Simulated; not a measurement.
# Random alloy of the zinc-blende GaP-GaAs line, x = 0.75 (64 atoms): relaxation and levels of theory

Which bonds does the relaxation leave, and how do the Kohn-Sham gap, forces and pressure change with k-mesh and functional?

Calculated with an electronic-structure code: Kohn-Sham DFT, PBE, PAW (set soft_2), plane waves; cutoff 420 eV, Γ point, fermi-dirac smearing of 0.025 eV.

**The cell**

The cell holds 64 atoms: 32 Ga, 8 P and 24 As. Cell: a = 11.380 Å, b = 11.380 Å, c = 11.380 Å, α = 90.0°, β = 90.0°, γ = 90.0°. It derives from GaP (zinc-blende GaP-GaAs) and GaAs, repeated 2×2×2. Zinc-blende GaP-GaAs: 64 atoms, 24 of 32 P sites given to As at random, cell and internal coordinates interpolated linearly between the end members (Vegard's rule); not relaxed, displaced by a Gaussian of 0.02 Å. Lattice constants are starting values near those of PBE.

Cell and atoms were relaxed with PBE. The walk converged after 3 steps by the program's count, with a largest force component of 0.0121 eV/Å; it began at an r.m.s. force component of 0.31 eV/Å. The edges went from 11.380, 11.380, 11.380 to 11.375, 11.376, 11.374 Å, and the volume from 23.028 to 22.997 Å³ an atom (-0.1 %).

The input of the reference single point:

```yaml
crystal:
  lattice:
    - [11.37475, -8.0e-05, -0.00075]
    - [-8.0e-05, 11.37585, -9.0e-05]
    - [-0.00075, -9.0e-05, 11.37428]
  atoms:
    - { symbol: Ga, position: [0.00391, 0.00307, 0.00383] }
    - { symbol: P, position: [0.12756, 0.125, 0.12503] }
    - { symbol: Ga, position: [0.00335, 0.24653, 0.24638] }
    - { symbol: As, position: [0.12645, 0.37319, 0.37385] }
    [... 58 atom lines left out ...]
    - { symbol: Ga, position: [0.74694, 0.75392, 0.49717] }
    - { symbol: As, position: [0.87619, 0.87623, 0.62312] }
kpoints:
  mp_grid: { grid: [1, 1, 1] }
hamiltonian:
  xc: pbe
scf:
  occupations: { method: fermi_dirac, width: 0.025 }
output:
  forces: true
  stress: true
  populations: true
  dos:
    method: { smearing: { sigma: 0.08 } }
    de: 0.05
    projected: { site_lists: { As: [As], Ga: [Ga], P: [P] } }
  eigenvalues: true
  write_density: true
  write_potential: true
  volumetric_format: npy
```

**Bonds after relaxation**

Bonds by pair of elements; cutoffs follow the first minimum of g(r), held within bounds set by covalent radii, and pairs that aren't listed don't count as bonded:

```csv
pair A-B,cutoff (Å),bonds,mean length (Å),spread (Å),shortest (Å),B about A,A about B
Ga-As,2.88,96,2.48,0.007,2.46,3,4
Ga-P,2.83,32,2.41,0.008,2.40,1,4
```

How many atoms have how many bonded neighbours:

```csv
element,mean,4
As,4,24
Ga,4,32
P,4,8
```

**Levels of theory**

Single points at the relaxed geometry:

| functional | k-mesh | Kohn-Sham gap (eV) | pressure (GPa) | r.m.s. force component (eV/Å) | SCF cycles | time |
| --- | --- | --- | --- | --- | --- | --- |
| PBE | 1×1×1 | 0.458 | 0.00 | 0.004 | 9 | 35 s |
| PBE | 2×2×2 | 0.473 | -0.17 | 0.012 | 8 | 6.5 min |
| HSE06 | 1×1×1 | 1.399 | -2.06 | 0.014 | 25 | 11 min |
| r2SCAN | 1×1×1 | 0.946 | -2.63 | 0.015 | 9 | 75 s |
| PBEsol | 1×1×1 | 0.384 | -2.85 | 0.008 | 8 | 31 s |

The gap is that between the highest filled and lowest empty Kohn-Sham level on the run's k-points. Cutoffs: 420 eV for PBE, HSE06 and PBEsol; 500 eV for r2SCAN. Times come from shared hosts and are rough.

**Findings**

The Kohn-Sham gap is 0.46 eV with PBE on the 1×1×1 mesh and 0.47 eV on 2×2×2. On the 1×1×1 mesh HSE06 changes the gap by +0.94 eV against PBE. Carrying that shift over to the 2×2×2 mesh gives 0.47 + 0.94 = 1.41 eV, an estimate that takes the shift to be alike at all k-points. On the reference's mesh the gap changes with r2SCAN by +0.49 eV and PBEsol by -0.07 eV. Against the reference the pressure changes with HSE06 by -2.1 GPa, r2SCAN by -2.6 GPa and PBEsol by -2.8 GPa; a negative change means a smaller volume than PBE would take. The denser mesh moves the energy by -89.4 meV/atom and the pressure by -0.17 GPa, so the reference mesh, on which the relaxation ran, isn't converged.

Limits: All single points share the geometry relaxed with PBE. One random arrangement of the atoms on their sites. In some runs the program notes that it cut back its work space to fit the memory limit, the exchange threshold is loose for the stress and the SCF threshold is loose for the stress. Spin–orbit coupling is left out; it splits the top valence bands of compounds with Ge, As, Se, Sb or Te and narrows their gaps.

Wall times in the study that this comes from, which may hold more runs than are used here (Ga4As3P, 64 atoms), all on 4 threads of Arm Neoverse V2, shared host:

| run | level | k-mesh | cutoff | wall time |
| --- | --- | --- | --- | --- |
| SCF | PBE | 1×1×1 | 420 eV | 21 s |
| cell relaxation | PBE | 1×1×1 | 420 eV | 80 s |
| SCF and DOS | PBE | 1×1×1 | 420 eV | 35 s |
| SCF and DOS | PBE | 2×2×2 | 420 eV | 6.5 min |
| SCF and DOS | HSE06 | 1×1×1 | 420 eV | 11 min |
| SCF and DOS | r2SCAN | 1×1×1 | 500 eV | 75 s |
| SCF and DOS | PBEsol | 1×1×1 | 420 eV | 31 s |

[Logs are printed without paths, hosts, clocks, repeated set-up lines and the standing remarks that a program may print on its own settings, such as how far it seeks lower states.]

[Hosts, paths, dates, database ids (printed as entryN), source tags and the programs' standing remarks are cut or masked in the printed files.]
